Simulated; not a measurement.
# Core levels in a random alloy: Al7Ag (Al on 88 % of the Ag sites, one arrangement), part 2 of 3

Aim: core-level shifts of both metals in Al7Ag (Al on 88 % of the Ag sites, one arrangement), site by site. Spin–orbit coupling is left out of the bands throughout.

DFT, PBE, plane-wave PAW, default files, scalar-relativistic.

So far: Starting point; Relaxing the atoms.

**3. Valence states**

The base run gives the projected DOS, from which the spectra are built.

The input, input.yaml:

```yaml
crystal:
  lattice:
    - [-4.0535173898, 4.0535173898, 4.0535173898]
    - [4.0535173898, -4.0535173898, 4.0535173898]
    - [4.0535173898, 4.0535173898, -4.0535173898]
  atoms:
    - { symbol: Al, position: [-0.00298852, 0.2517085694, 0.7487200494] }
    - { symbol: Al, position: [-0.00055227, 0.4970120876, 0.5] }
    - { symbol: Ag, position: [-0.0035645649, 0.7464354351, 0.2428708702] }
    - { symbol: Ag, position: [0.2535645649, 0.0035645649, 0.7571291298] }
    - { symbol: Al, position: [-0.0025025727, 0.0025025727, 0.0] }
    - { symbol: Al, position: [0.25055227, 0.2529879124, 0.5] }
    - { symbol: Al, position: [0.25298852, 0.4982914306, 0.2512799506] }
    - { symbol: Al, position: [0.5017085694, 0.74701148, 0.7487200494] }
    - { symbol: Al, position: [0.2525025727, 0.7474974273, 0.0] }
    - { symbol: Al, position: [0.5029879124, 0.00055227, 0.5] }
    - { symbol: Al, position: [0.5022593705, 0.2522593705, 0.254518741] }
    - { symbol: Al, position: [0.7477406295, 0.4977406295, 0.745481259] }
    - { symbol: Al, position: [0.4974974273, 0.5025025727, 0.0] }
    - { symbol: Al, position: [0.7470120876, 0.74944773, 0.5] }
    - { symbol: Al, position: [0.7482914306, 0.00298852, 0.2512799506] }
    - { symbol: Al, position: [0.7525025727, 0.2474974273, 0.0] }
kpoints:
  mp_grid: { grid: [6, 6, 6] }
scf:
  occupations: { method: fermi_dirac, width: 0.08 }
  n_extra_bands: 16
hamiltonian:
  xc: pbe
  pseudopotentials: { kind: paw }
output:
  forces: true
  stress: true
  dos:
    projected: true
    de: 0.05
    e_range: [-30, 12]
    method: { smearing: { sigma: 0.1, scheme: gaussian } }
```

Command:

```sh
$ dft run input.yaml --threads 4 --pin off --max-ram 14336MiB --backend cpu --events-out ev --progress --plain --runs-dir out
```

Numbers of over 12 decimals in the logs are rounded to 6 here.

The log of the run:

```text
[...]
Crystal: 16 atoms, lattice volume = 266.413 Å³
Basis set: ecut = 420 eV, 5233 PW (Γ), exchange–correlation on 96×96×96 points (8 copies of the dense FFT grid, shifted against one another)
Bands: 56, of which v1, the nominal top of the filled ones, is band 40 counted from 1 (39 counted from 0)
Symmetry: 8 space group operations
[...]
k-points: 46 of 216
[...]
SCF iter   1: F=—  HF=-22706.029935 eV  |F-HF|=—  |Δ(HF+E_count)|=         —  Δρ=1.62e-3  dr2=1.61e-2  ethr=1.77e-3  ⟨swp⟩=6.7  Hψ=10924  notcnv=0  defer=33
[...]
SCF iter   7: F=-22706.031403 eV  HF=-22706.031403 eV  |F-HF|=3.97e-9  |Δ(HF+E_count)|=   2.58e-8  Δρ=1.27e-6  dr2=4.88e-9  ethr=1.25e-10  ⟨swp⟩=3.6  Hψ=6647  notcnv=0
SCF 1 converged in 7 iterations: F = -22706.031403 eV  dr2 = 4.88e-9
[...]
SCF converged after 7 iterations
Free energy (F): -22706.031403 eV
[...]
Internal energy: -22705.877580 eV  (E = F + TS)
E sigma→0 (E₀):  -22705.954491 eV
Entropy (-TS):   -0.153823 eV (-9.614 meV/atom)
Fermi energy:    9.190917 eV
[...]
--- Forces (eV/Å), atoms counted from 1 ---
  atom   1  Al    -0.05456457     0.01249355     0.00000000
  atom   2  Al     0.01399862    -0.01399862     0.05311983
  atom   3  Ag    -0.00814961    -0.00814961     0.00000000
  atom   4  Ag     0.00814961     0.00814961     0.00000000
  atom   5  Al    -0.04971946     0.04971946    -0.00000000
  atom   6  Al    -0.01399862     0.01399862    -0.05311983
  atom   7  Al     0.05456457    -0.01249355     0.00000000
  atom   8  Al     0.01249355    -0.05456457    -0.00000000
  atom   9  Al     0.04971946    -0.04971946     0.00000000
  atom  10  Al     0.01399862    -0.01399862    -0.05311983
  atom  11  Al    -0.05192363    -0.05192363     0.00000000
  atom  12  Al     0.05192363     0.05192363     0.00000000
  atom  13  Al    -0.04971946     0.04971946     0.00000000
  atom  14  Al    -0.01399862     0.01399862     0.05311983
  atom  15  Al    -0.01249355     0.05456457     0.00000000
  atom  16  Al     0.04971946    -0.04971946     0.00000000
  max |Σ_I F_I| component: 6.94e-18 eV/Å
--- Stress (GPa, compression-positive) ---
        0.467497      -0.106661       0.000000
       -0.106661       0.467497      -0.000000
        0.000000      -0.000000       0.270872
  P = ⅓ Tr σ = 0.4020 GPa (4.020 kbar)
--- Band table (eV; the first three rows and the last of 46) ---
  k-point 0: bands = [... 36 lower, 8.5249, 10.3784, 10.4183, 10.6909, 10.7904, 10.8298, 10.9116, 10.9369, ... 12 higher]
  k-point 1: bands = [... 36 lower, 9.2150, 9.3324, 9.3681, 9.4594, 10.1879, 10.2646, 10.5714, 10.5749, ... 12 higher]
  k-point 2: bands = [... 36 lower, 8.0489, 8.5302, 8.9104, 8.9802, 10.2687, 10.3056, 10.4466, 10.7734, ... 12 higher]
  k-point 45: bands = [... 36 lower, 8.6888, 8.7436, 9.1088, 9.1263, 9.3929, 9.4655, 9.4860, 9.5958, ... 12 higher]
```

Run time: 26 s. Hardware: 4 threads of Intel Xeon at 2.50GHz (Skylake/Cascade Lake), shared host; peak memory 1 GiB; 96 s of CPU time.

This step gave:

| Quantity | Value |
| --- | --- |
| free energy | -22706.0314 eV |
| energy at zero smearing | -22705.9545 eV |
| smearing term TS | 0.1538 eV |
| Fermi energy | 9.191 eV |
| pressure | 0.4020 GPa |
| zero of energy | Fermi level |
| share of occupied states in no projected shell | 0.0118 of the occupied states in the window |
| DOS at the Fermi level | 7.708 states/eV/cell |

The DOS has structure finer than the step of the table below, so its rows give means over 1 eV, whole bins alone (the curve runs from -12.6 to 3.02 eV). Peaks (eV: height): total -5.7: 17.3, -5.3: 18.8, -3.2: 9.16, -0.2: 9.23; Al 3p -3.2: 5.74, -1.7: 5.04, -0.2: 5.56, 2.3: 5.01; Ag 4d -5.7: 13.5, -5.3: 14.5; Al 3s -0.6: 2.37, -0.2: 2.73, 1.2: 2.38, 2.2: 2.48; Ag 5s -3.2: 0.224, -0.6: 0.256, 1.0: 0.236, 2.2: 0.361.

* holds the states left over by the projection beside any projected weight of its own. Table of DOS by E, zero at the Fermi level; means over each step; values in states/eV/cell:

```tsv
E (eV)	total	Al 3p	Ag 4d	Al 3s	Ag 5s	Ag 5p*
-12	0	0	0	0	0	0
-11	0.280	0.0540	1.1e-4	0.195	0.0311	2.3e-4
-10	1.74	0.756	0.00464	0.886	0.0874	0.00336
-9	2.59	1.48	0.0359	0.978	0.0849	0.00783
-8	3.34	1.99	0.138	1.09	0.105	0.0135
-7	5.16	2.63	0.992	1.41	0.101	0.0247
-6	12.7	2.70	8.52	1.34	0.137	0.0426
-5	11.5	3.03	7.39	0.945	0.122	0.0533
-4	5.83	3.45	1.23	0.985	0.112	0.0545
-3	5.73	3.56	0.473	1.47	0.126	0.0926
-2	6.21	4.08	0.301	1.55	0.135	0.142
-1	5.10	3.24	0.215	1.31	0.157	0.178
0	6.50	3.82	0.182	1.95	0.159	0.389
1	6.44	3.87	0.131	1.77	0.177	0.495
2	7.78	4.41	0.111	2.12	0.269	0.872
```

Sums over each group's atoms; a table of it gives point samples, which can step over narrow peaks. Table of DOS of the group by E, zero at the Fermi level; 7 of 10 lines; values in states/eV:

```tsv
E (eV)	Ag3: Ag 4d	Al5: Al 3p	Al1: Al 3p	Al2: Al 3p	Al11: Al 3p	Al2: Al 3s	Al5: Al 3s
-11.5	0	0	0	0	0	0	0
-11.0	1.3e-5	0.00127	0.00123	0.00144	6.3e-4	0.0122	0.0123
-10.5	7.1e-4	0.0946	0.0922	0.0961	0.0469	0.211	0.210
-10.0	0.00380	0.248	0.231	0.240	0.116	0.273	0.256
-9.5	0.0137	0.288	0.305	0.295	0.153	0.231	0.228
-9.0	0.0314	0.354	0.414	0.373	0.202	0.236	0.256
-8.5	0.0816	0.570	0.747	0.576	0.360	0.396	0.415
-8.0	0.129	0.546	0.594	0.529	0.283	0.282	0.313
-7.5	0.213	0.611	0.557	0.560	0.304	0.324	0.313
-7.0	0.747	0.720	0.635	0.735	0.381	0.427	0.410
-6.5	3.23	0.871	0.826	0.947	0.400	0.530	0.546
-6.0	8.67	0.688	0.776	0.694	0.329	0.374	0.433
-5.5	11.1	0.825	0.914	0.830	0.442	0.231	0.237
-5.0	7.40	0.932	0.809	0.870	0.422	0.308	0.223
-4.5	2.17	0.913	0.805	0.996	0.396	0.256	0.260
-4.0	1.05	0.849	0.914	0.943	0.474	0.247	0.225
-3.5	0.708	0.983	0.898	0.965	0.456	0.287	0.337
-3.0	0.533	1.23	1.12	1.17	0.524	0.578	0.498
-2.5	0.269	1.19	1.04	1.10	0.545	0.254	0.265
-2.0	0.278	0.989	1.02	1.05	0.501	0.357	0.537
-1.5	0.297	1.13	1.14	1.19	0.630	0.501	0.424
-1.0	0.217	0.975	0.946	0.907	0.430	0.287	0.328
-0.5	0.198	0.986	0.955	0.901	0.462	0.569	0.603
0.0	0.204	1.20	1.33	1.29	0.702	0.601	0.474
0.5	0.136	0.857	1.00	0.827	0.467	0.371	0.356
1.0	0.147	1.16	1.17	1.20	0.651	0.687	0.661
1.5	0.0775	0.797	0.938	0.888	0.458	0.410	0.402
2.0	0.129	1.35	1.32	1.38	0.647	0.771	0.778
2.5	0.0922	1.12	1.19	1.26	0.593	0.372	0.386
```

This run's widths, added to any smearing of the DOS itself: Gaussian 0.1 eV, Lorentzian 0.2 eV. The intensity by binding energy, zero at the Fermi level; values in % of the maximum within 13 eV:

```tsv
binding energy (eV)	21.2 eV	60 eV	150 eV	1486.7 eV	5950 eV
-1.0	0.249	0.263	0.715	0.276	0.375
-0.5	0.424	0.456	1.51	0.490	0.723
0.0	2.67	2.96	13.2	3.30	5.55
0.5	4.10	4.50	19.6	5.28	9.16
1.0	3.92	4.34	16.3	4.45	6.78
1.5	4.82	5.31	19.6	5.50	8.18
2.0	5.03	5.51	19.9	5.82	8.75
2.5	5.10	5.61	18.7	5.46	7.41
3.0	7.45	7.95	23.1	8.35	11.5
3.5	9.17	9.60	21.3	9.64	11.7
4.0	13.2	13.6	24.0	13.5	15.0
4.5	24.4	24.7	33.9	24.7	26.4
5.0	64.3	64.5	68.7	64.4	65.0
5.5	94.9	95.0	95.9	94.9	94.9
6.0	73.9	74.0	77.2	74.3	75.4
6.5	32.9	33.2	43.0	33.7	36.0
7.0	11.1	11.4	21.4	11.8	14.0
7.5	5.20	5.50	14.9	5.87	8.03
8.0	3.39	3.67	12.2	4.01	5.97
8.5	2.57	2.84	11.7	3.26	5.41
9.0	1.67	1.86	8.26	2.22	3.84
9.5	1.34	1.50	7.44	1.93	3.58
10.0	1.12	1.26	6.89	1.83	3.69
10.5	0.729	0.791	4.26	1.30	2.78
11.0	0.291	0.304	0.994	0.403	0.696
11.5	-	0.199	0.430	0.221	0.296
12.0	-	0.160	0.304	0.172	0.214
12.5	-	0.134	0.239	0.142	0.171
```

Maxima picked by a test of local sharpness, so broad peaks and shoulders can be missing; peaks within 0.45 eV of a curve's cut are left out. Valence peaks, by row:

```tsv
photon energy (eV)	binding energy (eV)	height (% of the maximum within 13 eV)	main shell	its share (%)
21.2	5.65	100	Ag 4d	98.52
21.2	5.3	99.29	Ag 4d	98.43
21.2	3.2	8.864	Ag 4d	73.8
21.2	1.65	5.493	Ag 4d	58.38
60	5.65	100	Ag 4d	98.13
60	5.3	99.35	Ag 4d	97.99
60	3.2	9.406	Ag 4d	69.28
60	1.65	6.039	Ag 4d	52.9
60	0.2	4.864	Ag 4d	38.79
150	9.25	9.305	Al 3s	46.56
150	8.5	11.91	Al 3p	48.39
150	5.65	99.93	Ag 4d	87.42
150	5.3	100	Ag 4d	86.67
150	3.7	23.71	Al 3p	46.51
150	3.15	25.71	Al 3p	47.71
150	2.3	20.88	Al 3p	57.57
150	1.65	22.01	Al 3p	55.25
150	0.2	22.05	Al 3p	52.34
1487	5.65	100	Ag 4d	98.01
1487	5.3	99.19	Ag 4d	98.03
1487	3.2	9.759	Ag 4d	66.69
1487	1.65	6.254	Ag 4d	51.02
5950	9.25	4.33	Al 3s	69.36
5950	8.5	5.495	Al 3s	60.64
5950	5.7	100	Ag 4d	95.87
5950	5.3	99.1	Ag 4d	96.03
5950	3.2	13.01	Ag 4d	48.97
5950	1.65	9.26	Al 3s	50.56
5950	0.25	9.569	Al 3s	62.09
```

The intensity has structure finer than the step of the table below, so its rows give means over 0.5 eV, whole bins alone (the curve runs from -12.6 to 1.43 eV). Peaks (eV: height): Al K-beta -2.38: 99.8; Al K-beta, E along x -2.27: 99.4; Al K-beta, E along y -2.27: 99.4; Al K-beta, E along z -2.38: 101; Al L2,3 -6.38: 74.6, -3.08: 84.3, -1.68: 71.8, -0.28: 99.3.

Shapes are the site's partial DOS without matrix elements, which overweights lines from ligand s bands. Table of intensity by emission energy less the core level's binding energy, zero at the Fermi level; means over each step; values in % of the unpolarised maximum:

```tsv
emission energy less the core level's binding energy (eV)	Al K-beta	Al K-beta, E along x	Al K-beta, E along y	Al K-beta, E along z	Al L2,3	Ag L-beta2
-12.0	1.69	1.69	1.69	1.68	0.0197	4.26
-11.5	2.40	2.40	2.40	2.38	0.0460	5.01
-11.0	4.52	4.53	4.53	4.49	5.16	5.97
-10.5	11.3	11.4	11.4	11.2	28.5	7.24
-10.0	21.5	21.6	21.6	21.4	40.0	8.96
-9.5	30.4	30.5	30.5	30.3	39.4	11.3
-9.0	38.1	38.1	38.1	38.0	39.3	14.7
-8.5	46.3	46.5	46.5	46.0	45.2	19.6
-8.0	52.5	53.1	53.1	51.2	45.1	27.0
-7.5	60.3	61.0	61.0	58.8	51.8	38.0
-7.0	66.9	67.3	67.3	66.0	59.3	54.0
-6.5	72.3	72.1	72.1	72.7	71.3	74.1
-6.0	70.9	70.8	70.8	71.0	55.7	92.3
-5.5	76.7	75.9	75.9	78.2	40.8	99.1
-5.0	79.2	77.7	77.7	82.1	40.0	90.1
-4.5	81.0	81.3	81.3	80.2	44.0	71.8
-4.0	87.5	87.4	87.4	87.5	39.9	53.7
-3.5	92.5	92.6	92.6	92.5	51.1	39.8
-3.0	96.4	96.1	96.1	96.8	74.3	30.0
-2.5	97.6	97.1	97.1	98.5	48.4	23.1
-2.0	98.1	97.6	97.6	98.8	66.8	18.3
-1.5	93.8	93.1	93.1	94.9	60.1	14.8
-1.0	85.0	84.6	84.6	85.0	48.4	12.2
-0.5	84.1	82.4	82.4	84.1	87.6	9.96
0.0	58.0	54.1	54.1	55.9	52.9	8.07
0.5	16.0	14.8	14.8	15.1	0.671	6.50
1.0	6.52	6.23	6.23	6.37	0.0463	5.29
```

Sums over each group's atoms; left-over states aren't shared out by site. Site centres, by row:

```tsv
group	element	shell	occupied states	centre of occupied part (eV)	centre up to the window's top (eV)
Al1	Al	3s	3.822	-4.726	-3.034
Al1	Al	3p	8.26	-4.269	-2.611
Al2	Al	3s	3.806	-4.838	-2.985
Al2	Al	3p	8.374	-4.199	-2.611
Ag3	Ag	5s	1.293	-4.814	-2.81
Ag3	Ag	4d	19.4	-5.349	-5.233
Al5	Al	3s	3.81	-4.868	-2.972
Al5	Al	3p	8.457	-4.168	-2.62
Al11	Al	3s	1.914	-4.733	-3.061
Al11	Al	3p	4.132	-4.268	-2.629
```

Recipe: projected DOS times atomic cross section and asymmetry factor (unpolarised light, 45° from the beam), occupied states only, Fermi edge at 300 K, a Lorentzian width of 0.2 eV growing by 0 eV per eV of binding energy, and a resolution of 0.1 eV. Curves are cut 10 eV under the photon energy, above any shell that the free atom's threshold puts out of reach, or at the lower edge of the window: 11.2 eV at 21.2 eV, 12.6 eV at 60 eV, 12.6 eV at 150 eV, 12.6 eV at 1486.7 eV and 12.6 eV at 5950 eV. A star in tables and legends marks shells that hold the states left over by the projection (1.2 % of the filled ones), a stand-in for orbitals that the files don't project on. Matrix elements of the solid and inelastic losses aren't modelled, nor non-dipole terms, which matter above 3 keV.

How the area divides among the shells (%):

```tsv
shell	21.2 eV	60 eV	150 eV	1486.7 eV	5950 eV
Al 3s	3.7	3.7	18.8	8.9	17.6
Al 3p	5.1	7.1	28.7	2.6	1.5
Ag 5s	0.0	0.1	0.6	0.7	3.3
Ag 4d	91.1	89.1	51.8	87.6	77.1
```

Cross sections used, in Mb an electron:

```tsv
shell	21.2 eV	60 eV	150 eV	1486.7 eV	5950 eV
Al 3s	0.15	0.11	0.028	3.5e-4	1.0e-5
Al 3p	0.070	0.084	0.018	4.0e-5	3.1e-7
Ag 5s	0.011	0.021	0.0095	2.7e-4	1.9e-5
Ag 4d	1.9	1.5	0.038	0.0021	2.5e-5
```

The largest force component on a free atom is 0.055 eV/Å, a little over the usual target of 0.03 eV/Å. At the Fermi level the DOS is 7.71 states/eV a cell, and on the broadened curves Al 3p holds 63 % of the total there.

(Part 2 of 3 ends here.)

[Logs are printed without paths, hosts, clocks, repeated set-up lines and the standing remarks that a program may print on its own settings, such as how far it seeks lower states.]

[Hosts, paths, dates, database ids (printed as entryN), source tags and the programs' standing remarks are cut or masked in the printed files.]

[Maps of the electrostatic potential energy from the program leave out the sawtooth potential of an applied field or a dipole correction, so their vacuum need not be flat; work functions include it.]
